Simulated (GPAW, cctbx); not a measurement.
## GaAs with Zn on a Ga site: deformation density and structure factors from DFT

Question: by how much does bonding change the X-ray structure factors of GaAs with Zn on a Ga site, and what does a routine refinement make of it?

The cell is our own: GaAs with Zn on a Ga site, neutral, in a cell of 16 atoms, repeated periodically, so this is a dense ordered array of defects; cell and atoms are relaxed. All numbers below are calculated.

## Step 1: Find the equilibrium geometry

The density hangs on the geometry, so cell and atoms are relaxed first, with the symmetry held. The cutoff is set higher than for the density because stress converges slowly with plane waves.

Settings: GPAW 26.7.0, PBE, 570 eV, 2×2×2 k-points, Fermi–Dirac width 0.1 eV, spin-polarised, BFGS to 0.04 eV/Å.

```console
$ OMP_NUM_THREADS=1 mpirun -n 8 gpaw python run.py > gpaw.log
```

```text
BFGS:    0      -62.587515        0.260326
BFGS:    1      -62.596215        0.228043
BFGS:    2      -62.627082        0.042089
BFGS:    3      -62.627205        0.040829
BFGS:    4      -62.627967        0.028587
cell  8.1401 8.1401 8.1401  60.00 60.00 60.00
volume 381.391 A^3, largest force 0.016 eV/A, largest stress 0.19 GPa
```

After 4 steps the volume has changed by +0.3 % and the energy by -0.040 eV; the largest stress left is 0.19 GPa. It took 88 s on 8 cores of Arm Neoverse V2 (shared host), peak memory 2.2 GiB.

Shortest distances after relaxation: As–Zn 2.463 Å, As–Ga 2.484 Å, As–As 4.022 Å, Ga–Ga 4.025 Å.

Relaxed structure: F-43m (no. 216), a = 11.5118 Å, b = 11.5118 Å, c = 11.5118 Å, α = 90.00°, β = 90.00°, γ = 90.00°.

| atom | mult. | x | y | z |
| --- | --- | --- | --- | --- |
| As1 | 16 | 0.1235 | 0.8765 | 0.8765 |
| As2 | 16 | 0.1254 | 0.1254 | 0.6254 |
| Ga1 | 24 | 1/4 | 3/4 | 0.9972 |
| Ga2 | 4 | 1/2 | 0 | 0 |
| Zn1 | 4 | 0 | 0 | 0 |

## Step 2: Density and charge transfer

X-rays see the whole electron density, so the PAW density is rebuilt with its core regions. Subtracting spherical free atoms from the same code cancels the cores and leaves the deformation density Δρ, the part due to bonding.

Settings: PBE, 450 eV, 3×3×3 k-points, Fermi–Dirac width 0.1 eV, spin-polarised; supercell of 16 atoms.

```console
$ OMP_NUM_THREADS=1 mpirun -n 8 gpaw python run.py > gpaw.log
```

```text
|iter:   1|       0s |  -64.233949 | +0.20 |       |  +0.7804|
|iter:   2|       2s |  -64.111331 | -1.01 | -0.93 |  +0.7468|
|iter:   3|       3s |  -63.666944 | -1.09 | -0.97 |  +0.3319|
...
|iter:  10|      13s |  -63.580285c| -6.08 | -3.97 |  +0.0019|
|iter:  11|      15s |  -63.580285c| -6.78 | -4.34c|  +0.0010|
|iter:  12|      16s |  -63.580285c| -7.68c| -4.75c|  +0.0006|
```

```text
grid (80, 80, 80)  electrons 511.000  moved by bonding 3.508 e
deformation density beyond 0.5 A of the nuclei: max 0.123, min -0.078 e/A^3
```

Deformation density in a plane through the shortest contact of the Zn atom at the origin, in 0.01 e/Å³ (clipped at ±99); x from -1.6 to 4.1 Å, y from 2.4 down to -2.4 Å:

```text
  6   .   .   .  -4  -2  -1  -1  -1  -1  -1  -1  -1  -1  -1  -1
  5  -3   .  -2   0  -1  -1  -1  -1  -1  -1  -1  -1  -1  -1  -1
  2   1   4   8   7   2   0  -1  -1  -1  -1  -1   0  -1  -1  -1
  1   3   8  10   7   2   0   0   0  -1  -2  -1   1   1   0  -1
  0   1   3   1  -3  -4  -2   1   2   0  -3  -3   0   1   0  -1
 -1  -1  -3  -6   .  -5  -5   4   8   3  -2   .  -4  -1   0  -1
 -1  -2  -4  -6   .   .  -7   5  11   4   .   .  -3  -3  -1  -1
 -1  -2  -4  -6   .  -5  -5   4   8   3  -3   .  -2   0   0  -1
 -1  -1  -1  -4  -5  -4  -2   1   3   2   1   5   9   7   2   0
 -1   0   0  -1  -2  -2  -2   0   0   1   4   9  11   6   1   0
 -1  -1  -1  -1  -1  -1  -1  -1  -1   0   1   3   0  -3  -4  -1
 -1  -1  -1  -1  -1  -1  -1  -1  -1  -1  -2  -4  -4   .  -3  -2
 -1  -1  -1  -1  -1  -1  -1  -1  -1  -2  -3  -5   .   .   .  -3
```

Atoms in or within 0.15 Å of the plane: As (2.5, 0.0), As (-0.8, 2.3), Ga (3.3, -2.3), Zn (0.0, 0.0) Å. Dots mark points within about 0.45 Å of a nucleus; large values next to them are atomic features.

Along the shortest contact from the Zn atom at the map's origin, Zn–As at 2.46 Å, Δρ is +0.10 e/Å³ at the midpoint and highest, +0.11, 1.41 Å from Zn (points within 0.5 Å of a nucleus left out): a bond charge, the mark of covalency, pulled towards As. At the midpoints of other shortest contacts it is +0.12 (As–Ga, 2.48 Å) e/Å³. Point values carry grid noise of about 0.01 e/Å³. The moments given at the start die out. The run needed 12 iterations, 29 s.

Voronoi charges that stand out: Zn16 +0.201, Ga15 +0.124, As1 -0.140, As2 -0.140, As3 -0.140, As5 -0.140 e; medians by element: As -0.144, Ga +0.137, Zn +0.201 e.

## Step 3: From the density to structure factors

The Fourier components of Δρ, added to those of the free atoms, give the static X-ray structure factors; the Mott–Bethe relation turns them into the Fourier components V of the potential that fast electrons feel.

```text
static structure factors of the conventional cell: F in electrons, V (Mott-Bethe) in volts
   h  k  l      d  |F| table  |F| free   |F| DFT   change   |V| free  |V| DFT  change %
   1  1  1  6.6463     6.729     6.776     6.813    0.037     0.074    0.053    -28.8
   0  2  0  5.7559     3.302     3.393     3.125   -0.268     0.051    0.024    -52.5
   0  2  2  4.0700     2.333     2.356     2.490    0.134     0.057    0.051    -11.7
   1  3  1  3.4709     5.548     5.563     5.500   -0.064     0.046    0.042     -8.2
   2  2  2  3.3232  1243.439  1244.303  1248.607    4.305     6.682    6.537     -2.2
   0  4  0  2.8779    47.749    48.455    51.489    3.035     0.492    0.416    -15.4
   1  3  3  2.6410    14.478    14.627    14.839    0.212     0.081    0.076     -5.7
   0  4  2  2.5741     7.856     8.053     8.290    0.237     0.050    0.046     -9.4
   2  4  2  2.3498    11.372    11.428    11.454    0.026     0.055    0.055     -1.2
   3  3  3  2.2154    46.967    46.842    46.744   -0.099     0.205    0.207      0.7
   1  5  1  2.2154    38.013    38.028    38.072    0.044     0.169    0.169     -0.4
   0  4  4  2.0350  1527.862  1524.367  1521.018   -3.349     6.441    6.483      0.6
   1  5  3  1.9458     4.676     4.589     4.575   -0.014     0.019    0.019        -
   2  4  4  1.9186     3.066     2.901     2.856   -0.045     0.014    0.014        -
```

The largest X-ray change is +4.30 e on 222, 0.3 % of |F|. For electrons V goes as (Z − F)/g², so a change of F counts against Z − F, which is small at low angle and wherever the atoms' terms cancel: |V| of 040 moves by -15.4 % (0.49 to 0.42 V) against +6.3 % in |F|. The last three rows still change by up to 3.35 e; the table stops while the angles are still low. The tabulated Hartree–Fock atoms differ from the free DFT atoms by up to 3.49 e, so the choice of reference atom matters too.

The weak rows with an odd index exist only through the defect array; among them the largest relative change is on 133, which goes from 14.63 to 14.84 e (+1.4 %).

## Step 4: Refining ordinary atoms against data with bonding

Routine crystallography fits spherical atoms. To see the bias, intensities are simulated from tabulated atoms plus the DFT change ΔF, so that bonding alone can misfit (25100 reflections of the full sphere, merged to the counts below, to 0.4 Å, 1.5 % proportional noise plus counting noise, assumed isotropic U as listed, Δρ smeared by the mean U) and refined with cctbx over different ranges.

| range | data | R1 | GooF | U As1 (true 0.0034) | U As2 (true 0.0034) | U Ga1 (true 0.0034) | U Ga2 (true 0.0034) | largest shift (Å) | Δρ max, min (e/Å³) |
| --- | --- | --- | --- | --- | --- | --- | --- | --- | --- |
| all data | 1290 | 0.0098 | 0.97 | 0.0034 | 0.0034 | 0.0034 | 0.0035 | 0.0002 | 0.56, -0.47 |
| low resolution, d > 0.84 | 173 | 0.0066 | 1.06 | 0.0033 | 0.0032 | 0.0033 | 0.0034 | 0.0002 | 0.16, -0.14 |
| high order, d < 0.75 | 1061 | 0.0115 | 0.96 | 0.0034 | 0.0034 | 0.0034 | 0.0035 | 0.0002 | 0.46, -0.37 |
| occupancies free, d > 0.7 | 277 | 0.0063 | 0.96 | 0.0033 | 0.0034 | 0.0034 | 0.0033 | 0.0004 | 0.16, -0.20 |

With all data GooF is 0.97, so at this noise the bonding hardly shows; the top residual peak lies 2.35 Å from As and 2.35 Å from As. No U is off by more than 3 s.u. at low resolution. With As1 held at 1 and the scale free, the other occupancies refine to As2 1.003(0.004), Ga1 1.003(0.002), Ga2 0.997(0.005) and Zn1 0.996(0.008), within three s.u. of full.

## Step 5: Answer

Bonding moves 3.51 e in the primitive cell of GaAs with Zn on a Ga site and changes the structure factors of the conventional cell in the table above by at most 4.30 e (222, 0.3 %), and among reflections above 2 % of the strongest by up to 6.3 % (040). The shortest bond, Zn–As, has Δρ = +0.10 e/Å³ at its midpoint, a covalent bond charge. With all data GooF is 0.97, so at this noise the bonding hardly shows. Limits: static density, frozen cores, no spin–orbit coupling; a small neutral cell, so defects interact.

[Outputs are excerpts: Python notices, other lines and further rows are left out; steps that failed or that the build refused (PBEsol, TPSS) are not shown.]

[Logs are printed without paths, hosts, clocks, repeated set-up lines and the standing remarks that a program may print on its own settings, such as how far it seeks lower states.]
